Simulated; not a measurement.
# Straining H2CClF (P2_1): density functionals against G0W0, part 2 of 5

Wanted: gap changes of H2CClF (P2_1) under several strains (per length; ions relaxed at each).

A semilocal functional, HSE06 and G0W0, plane waves, PAW. Known limits of the many-body steps: not at the basis limit; coarse k mesh.

So far. Step 4 (Unstrained: PBE): The gap is indirect, with the least direct gap 0.05 eV higher.

## (5) Unstrained: G0W0

Now the one-shot GW correction: screening in the RPA, then the self-energy of the levels asked for. This step takes PAW set soft_1 files.

This step: G0W0 on PBE, plane waves, PAW; PAW set soft_1.

Input file input.yaml:

```yaml
crystal:
  lattice:
    - [5.0206, 0.0, 0.0]
    - [0.0, 4.1477, 0.0]
    - [-2.1143188253, 0.0, 6.4288463713]
  atoms:
    - { symbol: H, position: [0.2844599812, 0.3914798997, 0.1554950368] }
    - { symbol: H, position: [0.7155400188, 0.8914798997, 0.8445049632] }
    - { symbol: H, position: [0.5703338241, 0.1082810285, 0.2707739686] }
    - { symbol: H, position: [0.4296661759, 0.6082810285, 0.7292260314] }
    - { symbol: C, position: [0.3455803542, 0.1409108762, 0.1943099806] }
    - { symbol: C, position: [0.6544196458, 0.6409108762, 0.8056900194] }
    - { symbol: Cl, position: [0.1664256036, 0.0017027134, 0.3683328175] }
    - { symbol: Cl, position: [0.8335743964, 0.5017027134, 0.6316671825] }
    - { symbol: F, position: [0.2641107679, 0.9581254822, 0.0147867764] }
    - { symbol: F, position: [0.7358892321, 0.4581254822, 0.9852132236] }
kpoints:
  mp_grid: { grid: [4, 4, 2] }
hamiltonian:
  xc: pbe
  pseudopotentials: { kind: paw, paw: { folder: soft_1 } }
scf:
  occupations: { method: fixed }
gw:
  n_empty_bands: 503
  ecut_chi: 140
  qp_bands: [v3, c3]
  qp_kpoints: band_edges
  screening: { model: contour_deformation }
```

Run with:

```console
> dft run input.yaml --threads 2 --pin off --max-ram 92160MiB --backend cuda --events-out ev --progress --plain --runs-dir out --devices 1 --max-vram 13GiB
```

Numbers of over 12 decimals in the logs are rounded to 6 here.

Log:

```text
GPUs: using 1 of 1 available (devices: 1).
[...]
GPU FFT provider: cuFFT
GPU libraries: cuBLAS 13.8.2, cuFFT 12.4.0, cuSOLVER 12.3.4
Crystal: 10 atoms, lattice volume = 133.874 Å³
Basis set: ecut = 420 eV, 2603 PW (Γ)
Bands: 30, of which v1, the nominal top of the filled ones, is band 20 counted from 1 (19 counted from 0)
Symmetry: 2 space group operations
[...]
k-points: 18 of 32 (time reversal used)
[...]
GPU buffer pool allocated for 51840 grid points (all kernels)
[...]
SCF iter   1: F=—  HF=-4347.528577 eV  |F-HF|=—  |Δ(HF+E_count)|=         —  Δρ=1.23e-1  dr2=1.88e1  ethr=3.10e-3  ⟨swp⟩=5.0  Hψ=2307  notcnv=0  defer=143
[...]
SCF iter   9: F=-4341.617895 eV  HF=-4341.617895 eV  |F-HF|=2.25e-8  |Δ(HF+E_count)|=   5.81e-7  Δρ=2.83e-6  dr2=1.26e-8  ethr=2.50e-10  ⟨swp⟩=12.3  Hψ=2918  notcnv=0
SCF 1 converged in 9 iterations: F = -4341.617895 eV  dr2 = 1.26e-8
[...]
0    18     -1.3829   -21.8979     2.6882   -16.9978  0.8088    -3.6480    -3.5948  root
     0    19     -1.3636   -20.7633     2.5332   -15.9499  0.8104    -3.7031    -3.6437  root
     0    20     -0.8981   -21.1837     2.4146   -16.5444  0.8138    -3.1734    -3.1227  root
     0    21      5.7088    -8.7385    -3.8194   -14.4243  0.8351     7.6023     7.5752  root
     0    22      5.9448    -8.8731    -3.9187   -14.6980  0.8319     7.8810     7.8510  root
     0    23      6.4452    -5.9966    -3.4582   -10.7087  0.8590     7.7100     7.6992  root
     1    18     -1.2680   -21.5153     2.5872   -16.6706  0.8124    -3.5797    -3.5254  root
     1    19     -1.2558   -20.8088     2.5105   -16.0144  0.8114    -3.5981    -3.5397  root
[...]
17    20     -0.6512   -21.8691     2.5149   -17.1245  0.8166    -2.9289    -2.8809  root
    17    21      5.8895    -9.3347    -3.9575   -15.2571  0.8303     7.8862     7.8544  root
    17    22      5.8895    -9.3347    -3.9575   -15.2571  0.8303     7.8862     7.8544  root
    17    23      7.1809    -7.0341    -3.7467   -12.4439  0.8488     8.8657     8.8440  root
[key lines of the parts left out:]
SCF converged after 9 iterations
Free energy (F): -4341.617895 eV
Fermi energy:    -0.645124 eV
```

The job ended after 38 s (1 × NVIDIA H100 80GB HBM3 (shared by 6 runs) with 2 threads of AMD EPYC 7R13 (Zen 3), shared host; peak memory 2.1 GiB).

This step gave:

```
bands summed                                 : 523
RPA ε∞ on this mesh (eigenvalues)            : 1.998, 2.024, 2.345
plane waves in the screening matrix          : 505
q-points in the mesh                         : 32
G0W0 gap on the mesh                         : 10.02 eV
k of the valence top                         : -0.5, -0.5, 0
k of the conduction bottom                   : -0.5, 0, 0
starting gap on the mesh                     : 5.999 eV
Z at the valence top                         : 0.8163
Z at the conduction bottom                   : 0.8360
least direct G0W0 gap on the computed points : 10.07 eV
```

The gap on the mesh goes from 6.00 eV to 10.02 eV, a correction of +4.02 eV. Between the two edge states, bare exchange in place of the xc potential would open the gap by 10.41 eV, and correlation takes back 6.39 eV.

## (6) Unstrained: HSE06

HSE06 mixes in a quarter of exact exchange at short range. Exchange couples all pairs of k points, which makes a full band path dear, so levels are read on the mesh and at chosen points.

This step: DFT, HSE06, plane waves, PAW; PAW set soft_1.

input.yaml, as its differences from that of step 5:

```diff
@@ -18,4 +18,16 @@
   mp_grid: { grid: [4, 4, 2] }
+  band_path:
+    path:
+      - [0.0, 0.0, 0.0]
+      - [0.0, 0.5, 0.0]
+      - [0.0, 0.5, 0.5]
+      - [0.0, 0.0, 0.5]
+      - [-0.5, 0.0, 0.5]
+      - [-0.5, 0.5, 0.5]
+      - [-0.5, 0.5, 0.0]
+      - [-0.5, 0.0, 0.0]
+      - [-0.5, 0.45, 0.0]
+    npoints: 1
 hamiltonian:
-  xc: pbe
+  xc: hse06
   pseudopotentials: { kind: paw, paw: { folder: soft_1 } }
@@ -23,7 +35,8 @@
   occupations: { method: fixed }
-gw:
-  n_empty_bands: 503
-  ecut_chi: 140
-  qp_bands: [v3, c3]
-  qp_kpoints: band_edges
-  screening: { model: contour_deformation }
+  n_extra_bands: 7
+output:
+  eigenvalues: true
+  write_density: true
+  write_potential: true
+  elf: true
+  volumetric_format: npy
```

Log:

```text
[...]
GPUs: using 1 of 1 available (devices: 1).
[...]
davidson cushion auto → on  (no smearing: the cushion is to keep the highest requested band from converging to the state above it; pin scf.eigensolver.cushion to override)
[...]
GPU FFT provider: cuFFT
GPU libraries: cuBLAS 13.8.2, cuFFT 12.4.0, cuSOLVER 12.3.4
Crystal: 10 atoms, lattice volume = 133.874 Å³
Basis set: ecut = 420 eV, 2603 PW (Γ)
[...]
Fermi energy:    -1.742316 eV
[...]
--- Band table (eV; the first three rows and the last of 18) ---
  k-point 0: bands = [... 16 lower, -2.5129, -2.5000, -2.4700, -1.9706, 6.3758, 6.6429, 6.9501, 8.2772, ... 3 higher]
  k-point 1: bands = [... 16 lower, -2.6706, -2.3749, -2.3612, -1.9963, 6.4274, 6.5269, 7.1687, 7.7316, ... 3 higher]
  k-point 2: bands = [... 16 lower, -2.5871, -2.5433, -2.3441, -1.9676, 6.3211, 6.6877, 7.3677, 8.4101, ... 3 higher]
  k-point 17: bands = [... 16 lower, -2.5301, -2.5301, -1.7437, -1.7437, 6.6131, 6.6131, 7.8078, 7.8078, ... 3 higher]
[key lines of the parts left out:]
Free energy (F): -4342.674614 eV
```

Wall time 27 s (1 × NVIDIA H100 80GB HBM3 (shared by 6 runs) with 2 threads); peak memory 1.3 GiB.

This step gave:

* gap: 7.752 eV
* valence top at: k = (-0.500, 0.450, 0.000)
* conduction bottom at: Y_2
* least direct gap: 7.784 eV

The gap stands +1.76 eV against PBE.

## (7) Hydrostatic -0.5 %: relaxing the ions

This step: DFT, PBE, plane waves, PAW; PAW set soft_1.

The cell differs from the one that the last finished run ended in (a 5.021 → 4.995 Å, b 4.148 → 4.127 Å, c 6.768 → 6.734 Å).

Input file input.yaml:

```yaml
crystal:
  lattice:
    - [4.995497, 0.0, 0.0]
    - [0.0, 4.1269615, 0.0]
    - [-2.1037472312, 0.0, 6.3967021394]
  atoms:
    - { symbol: H, position: [0.2844599812, 0.3914798997, 0.1554950368] }
    - { symbol: H, position: [0.7155400188, 0.8914798997, 0.8445049632] }
    - { symbol: H, position: [0.5703338241, 0.1082810285, 0.2707739686] }
    - { symbol: H, position: [0.4296661759, 0.6082810285, 0.7292260314] }
    - { symbol: C, position: [0.3455803542, 0.1409108762, 0.1943099806] }
    - { symbol: C, position: [0.6544196458, 0.6409108762, 0.8056900194] }
    - { symbol: Cl, position: [0.1664256036, 0.0017027134, 0.3683328175] }
    - { symbol: Cl, position: [0.8335743964, 0.5017027134, 0.6316671825] }
    - { symbol: F, position: [0.2641107679, 0.9581254822, 0.0147867764] }
    - { symbol: F, position: [0.7358892321, 0.4581254822, 0.9852132236] }
kpoints:
  mp_grid: { grid: [4, 6, 4] }
hamiltonian:
  xc: pbe
  pseudopotentials: { kind: paw, paw: { folder: soft_1 } }
scf:
  occupations: { method: fermi_dirac, width: 0.02 }
relax:
  f_tol: 0.01
```

Log:

```text
GPUs: using 1 of 1 available (devices: 1).
[...]
GPU FFT provider: cuFFT
GPU libraries: cuBLAS 13.8.2, cuFFT 12.4.0, cuSOLVER 12.3.4
Crystal: 10 atoms, lattice volume = 131.876 Å³
Basis set: ecut = 420 eV, 2569 PW (Γ), exchange–correlation on 72×60×96 points (8 copies of the dense FFT grid, shifted against one another)
Bands: 30, of which v1, the nominal top of the filled ones, is band 20 counted from 1 (19 counted from 0)
[...]
- { symbol: H, position: [0.713886, 0.893543, 0.843486] }
    - { symbol: H, position: [0.571884, 0.105981, 0.270367] }
    - { symbol: H, position: [0.428116, 0.605981, 0.729633] }
    - { symbol: C, position: [0.346173, 0.141014, 0.194060] }
    - { symbol: C, position: [0.653827, 0.641014, 0.805940] }
    - { symbol: Cl, position: [0.165935, 0.000175973, 0.368482] }
    - { symbol: Cl, position: [0.834065, 0.500176, 0.631518] }
    - { symbol: F, position: [0.262728, 0.959786, 0.012582] }
    - { symbol: F, position: [0.737272, 0.459786, 0.987418] }
[key lines of the parts left out:]
SCF converged after 6 iterations
Free energy (F): -4341.600352 eV
Fermi energy:    2.491493 eV
```

The job ended after 9.6 s (1 × NVIDIA H100 80GB HBM3 (shared by 6 runs) with 2 threads; peak memory 0.97 GiB).

Step by step:

```
step  energy less that of the first step (eV)  largest force component (eV/Å)
   1                                   0.0000                          0.2398
   2                                  -0.0045                          0.0941
   3                                  -0.0027                          0.0509
   4                                  -0.0024                          0.2268
   5                                  -0.0056                          0.0034
```

Relaxation steps 3, 4 were tried and not accepted.

The run keeps the 2 symmetry operations that it works with, so distortions that break them were not tested.

The atoms that moved most (Å):

```
atom      dx      dy      dz  length
  F9  -0.002   0.007  -0.014   0.016
 F10   0.002   0.007   0.014   0.016
  H4  -0.009  -0.009   0.003   0.013
  H3   0.009  -0.009  -0.003   0.013
  H1   0.006   0.009   0.007   0.012
  H2  -0.006   0.009  -0.007   0.012
 Cl7  -0.003  -0.006   0.001   0.007
 Cl8   0.003  -0.006  -0.001   0.007
```

## (8) Hydrostatic -0.5 %: PBE

Input file input.yaml:

```yaml
crystal:
  lattice:
    - [4.995497, 0.0, 0.0]
    - [0.0, 4.1269615, 0.0]
    - [-2.1037472312, 0.0, 6.3967021394]
  atoms:
    - { symbol: H, position: [0.2861142982, 0.3935428942, 0.1565139926] }
    - { symbol: H, position: [0.7138857018, 0.8935428942, 0.8434860074] }
    - { symbol: H, position: [0.5718836547, 0.1059810211, 0.2703670354] }
    - { symbol: H, position: [0.4281163453, 0.6059810211, 0.7296329646] }
    - { symbol: C, position: [0.3461729266, 0.141013924, 0.1940597987] }
    - { symbol: C, position: [0.6538270734, 0.641013924, 0.8059402013] }
    - { symbol: Cl, position: [0.1659346457, 0.0001759731, 0.368481587] }
    - { symbol: Cl, position: [0.8340653543, 0.5001759731, 0.631518413] }
    - { symbol: F, position: [0.2627279128, 0.9597861875, 0.0125823776] }
    - { symbol: F, position: [0.7372720872, 0.4597861875, 0.9874176224] }
kpoints:
  mp_grid: { grid: [6, 6, 4] }
  band_path:
    path:
      - [0.0, 0.0, 0.0]
      - [0.0, 0.5, 0.0]
      - [0.0, 0.5, 0.5]
      - [0.0, 0.0, 0.5]
      - [-0.5, 0.0, 0.5]
      - [-0.5, 0.5, 0.5]
      - [-0.5, 0.5, 0.0]
      - [-0.5, 0.0, 0.0]
      - [-0.5, 0.45, 0.0]
    npoints: 1
hamiltonian:
  xc: pbe
  pseudopotentials: { kind: paw, paw: { folder: soft_1 } }
scf:
  occupations: { method: fermi_dirac, width: 0.02 }
  n_extra_bands: 7
output:
  eigenvalues: true
  forces: true
  stress: true
  write_density: true
  write_potential: true
  elf: true
  volumetric_format: npy
```

Log:

```text
[...]
GPUs: using 1 of 1 available (devices: 1).
[...]
GPU FFT provider: cuFFT
GPU libraries: cuBLAS 13.8.2, cuFFT 12.4.0, cuSOLVER 12.3.4
Crystal: 10 atoms, lattice volume = 131.876 Å³
Basis set: ecut = 420 eV, 2569 PW (Γ), exchange–correlation on 72×60×96 points (8 copies of the dense FFT grid, shifted against one another)
[...]
k-point 0: bands = [... 16 lower, -1.3175, -1.2857, -1.2742, -0.7953, 5.8222, 6.0545, 6.5918, 7.6979, ... 3 higher]
  k-point 1: bands = [... 16 lower, -1.4198, -1.2339, -1.1835, -0.8109, 5.8377, 6.0131, 6.6559, 7.4358, ... 3 higher]
  k-point 2: bands = [... 16 lower, -1.4521, -1.1738, -1.1659, -0.8269, 5.8964, 5.9202, 6.8252, 7.1241, ... 3 higher]
  k-point 55: bands = [... 16 lower, -1.3101, -1.3101, -0.5408, -0.5408, 6.0054, 6.0054, 7.2950, 7.2950, ... 3 higher]
[key lines of the parts left out:]
SCF converged after 9 iterations
Free energy (F): -4341.600339 eV
Fermi energy:    2.490221 eV
P = ⅓ Tr σ = 1.4906 GPa (14.906 kbar)
```

It took 10 s on 1 × NVIDIA H100 80GB HBM3 (shared by 6 runs) with 2 threads; peak memory 0.99 GiB.

Numbers from this step:

```
pressure             : 1.491 GPa
gap                  : 6.000 eV
valence top at       : k = (-0.500, 0.450, 0.000)
conduction bottom at : Y_2
least direct gap     : 6.055 eV
```

The gap is indirect, with the least direct gap 0.06 eV higher.

## (9) Hydrostatic -0.5 %: G0W0

This step: G0W0 on PBE, plane waves, PAW; PAW set soft_1.

input.yaml, the sections that differ from step 8:

```yaml
kpoints:
  mp_grid: { grid: [4, 4, 2] }
scf:
  occupations: { method: fixed }
gw:
  n_empty_bands: 503
  ecut_chi: 140
  qp_bands: [v3, c3]
  qp_kpoints: band_edges
  screening: { model: contour_deformation }
# crystal, hamiltonian: as in step 8
# output: removed
```

Log:

```text
GPUs: using 1 of 1 available (devices: 1).
[...]
GPU FFT provider: cuFFT
GPU libraries: cuBLAS 13.8.2, cuFFT 12.4.0, cuSOLVER 12.3.4
Crystal: 10 atoms, lattice volume = 131.876 Å³
Basis set: ecut = 420 eV, 2569 PW (Γ)
Bands: 30, of which v1, the nominal top of the filled ones, is band 20 counted from 1 (19 counted from 0)
Symmetry: 2 space group operations
[...]
k-points: 18 of 32 (time reversal used)
[...]
1    19     -1.1659   -20.8157     2.5255   -16.0211  0.8109    -3.4927    -3.4350  root
[...]
17    20     -0.5407   -21.8839     2.5259   -17.1439  0.8162    -2.8021    -2.7549  root
    17    21      6.0055    -9.3709    -3.9852   -15.3073  0.8296     7.9879     7.9565  root
    17    22      6.0055    -9.3709    -3.9852   -15.3073  0.8296     7.9879     7.9565  root
    17    23      7.2950    -7.0900    -3.7795   -12.5252  0.8479     8.9723     8.9507  root
[key lines of the parts left out:]
SCF converged after 9 iterations
Free energy (F): -4341.600526 eV
Fermi energy:    -0.532181 eV
```

It took 31 s on 1 × NVIDIA H100 80GB HBM3 (shared by 6 runs) with 2 threads; peak memory 2.1 GiB; 44 s of CPU time.

This step gave:

```yaml
bands_summed: 523
rpa_eps_infinity_on_this_mesh_eigenvalues: 2.018, 2.044, 2.372
plane_waves_in_the_screening_matrix: 491
g0w0_gap_on_the_mesh: 9.996 eV
k_of_the_valence_top: -0.5, -0.5, 0
k_of_the_conduction_bottom: -0.5, 0, 0
starting_gap_on_the_mesh: 6.003 eV
least_direct_g0w0_gap_on_the_computed_points: 10.05 eV
```

The gap on the mesh goes from 6.00 eV to 10.00 eV, a correction of +3.99 eV. Between the two edge states, bare exchange in place of the xc potential would open the gap by 10.43 eV, and correlation takes back 6.43 eV.

## (10) Hydrostatic -0.5 %: HSE06

This step: DFT, HSE06, plane waves, PAW; PAW set soft_1.

input.yaml, as its differences from that of step 9:

```diff
@@ -18,4 +18,16 @@
   mp_grid: { grid: [4, 4, 2] }
+  band_path:
+    path:
+      - [0.0, 0.0, 0.0]
+      - [0.0, 0.5, 0.0]
+      - [0.0, 0.5, 0.5]
+      - [0.0, 0.0, 0.5]
+      - [-0.5, 0.0, 0.5]
+      - [-0.5, 0.5, 0.5]
+      - [-0.5, 0.5, 0.0]
+      - [-0.5, 0.0, 0.0]
+      - [-0.5, 0.45, 0.0]
+    npoints: 1
 hamiltonian:
-  xc: pbe
+  xc: hse06
   pseudopotentials: { kind: paw, paw: { folder: soft_1 } }
@@ -23,7 +35,8 @@
   occupations: { method: fixed }
-gw:
-  n_empty_bands: 503
-  ecut_chi: 140
-  qp_bands: [v3, c3]
-  qp_kpoints: band_edges
-  screening: { model: contour_deformation }
+  n_extra_bands: 7
+output:
+  eigenvalues: true
+  write_density: true
+  write_potential: true
+  elf: true
+  volumetric_format: npy
```

Log:

```text
[...]
GPUs: using 1 of 1 available (devices: 1).
[...]
GPU FFT provider: cuFFT
GPU libraries: cuBLAS 13.8.2, cuFFT 12.4.0, cuSOLVER 12.3.4
Crystal: 10 atoms, lattice volume = 131.876 Å³
Basis set: ecut = 420 eV, 2569 PW (Γ)
Bands: 27, of which v1, the nominal top of the filled ones, is band 20 counted from 1 (19 counted from 0)
Symmetry: 2 space group operations
[...]
k-points: 18 of 32 (time reversal used)
[...]
Fermi energy:    -1.629386 eV
[...]
--- Band table (eV; the first three rows and the last of 18) ---
  k-point 0: bands = [... 16 lower, -2.4252, -2.4012, -2.3848, -1.8670, 6.4915, 6.7530, 7.1008, 8.4071, ... 3 higher]
  k-point 1: bands = [... 16 lower, -2.5751, -2.2821, -2.2723, -1.8907, 6.5468, 6.6454, 7.3033, 7.8508, ... 3 higher]
  k-point 2: bands = [... 16 lower, -2.4965, -2.4425, -2.2528, -1.8611, 6.4396, 6.7992, 7.5139, 8.5234, ... 3 higher]
  k-point 17: bands = [... 16 lower, -2.4230, -2.4230, -1.6331, -1.6331, 6.7311, 6.7311, 7.9255, 7.9255, ... 3 higher]
[key lines of the parts left out:]
Free energy (F): -4342.660202 eV
```

Wall time 22 s (1 × NVIDIA H100 80GB HBM3 (shared by 6 runs) with 2 threads); peak memory 1.3 GiB; 23 s of CPU time.

Numbers from this step:

* gap: 7.759 eV
* valence top at: k = (-0.500, 0.450, 0.000)
* conduction bottom at: Y_2
* least direct gap: 7.794 eV

The gap stands +1.76 eV against PBE.

(Part 2 of 5 ends here.)

[Paths, hosts, dates, memory and timing lines, banners, echoed tables and standing remarks are left out of the program output.]

[Logs are printed without paths, hosts, clocks, repeated set-up lines and the standing remarks that a program may print on its own settings, such as how far it seeks lower states.]

[Runs of the session that timed out or met a known fault of the program may be left out.]

[Cells called generated may have been cut or substituted from an entry of the Crystallography Open Database or the Materials Project.]

[Hosts, paths, dates, database ids (printed as entryN), source tags and the programs' standing remarks are cut or masked in the printed files.]
